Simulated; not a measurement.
Entries from a set of simulations; values are calculated unless marked as measured.

```json
{"subject": "SnTe2 (model cell, started as rutile): phonons and vibrational spectra", "lattice_ang": [[7.0577, -0.0, 0.0], [-0.0, 7.0577, 0.0], [0.0, 0.0, 4.4241]], "atoms": [["Sn", 0.0, 0.0, 0.0], ["Sn", 0.5, 0.5, 0.5], ["Te", 0.3021, 0.3021, 0.0], ["Te", 0.6979, 0.6979, 0.0], ["Te", 0.8021, 0.1979, 0.5], ["Te", 0.1979, 0.8021, 0.5]], "method": "DFT PBE, scalar-relativistic, plane waves, PAW", "program": "unnamed code", "settings_of_one_run": "cutoff 420 eV, 6×6×8 k-mesh, 2×2×2 q-mesh, Methfessel-Paxton occupations, smearing width 0.2 eV, PAW set soft 2", "cost": "5 runs, 20 min in all on 4 threads of Arm Neoverse V2, shared host (the runs of this entry)", "notes": "The structure was built from a prototype and need not be the compound’s stable phase. The program’s warnings: eigensolver not converged, phonon interpolation lacks quadrupole term and vibrations at or below zero. With no gap, or one that is small against the smearing, the frequencies hang on the k mesh and the smearing, most of all near Kohn anomalies. A semilocal functional can close a gap that the real compound would have, so the metallic treatment may be an artefact of the level. Spin-orbit coupling is left out, which can matter for the heavy elements here. A phonon run warned that its eigensolver left some bands unconverged in a pass. The starting cell was built on a prototype and not taken from a measurement, so the phase need not exist. The q mesh stands for a supercell only 8.8 Å across, so branches between the solved wavevectors are rough. These are harmonic frequencies at zero temperature: anharmonic shifts, linewidths and thermal expansion are left out.", "results": {"space_group_after_relaxation_within_0p01_a": "P4_2/mnm", "volume_per_atom": "36.7 Å³", "electronic_character": "no gap on this mesh", "highest_optical_mode_at_the_zone_centre_no_lo_to_term": "136 cm⁻¹", "lowest_optical_zone_centre_mode": "-55.5 cm⁻¹", "lowest_mode_on_the_q_mesh_acoustic_modes_at_gamma_apart": "-63.9 cm⁻¹", "highest_frequency_on_the_path_or_at_a_solved_wavevector": "137 cm⁻¹", "imaginary_modes_on_the_2x2x2_q_mesh": "yes"}}
```

[Logs are printed without paths, hosts, clocks, repeated set-up lines and the standing remarks that a program may print on its own settings, such as how far it seeks lower states.]

[Hosts, paths, dates, database ids (printed as entryN), source tags and the programs' standing remarks are cut or masked in the printed files.]
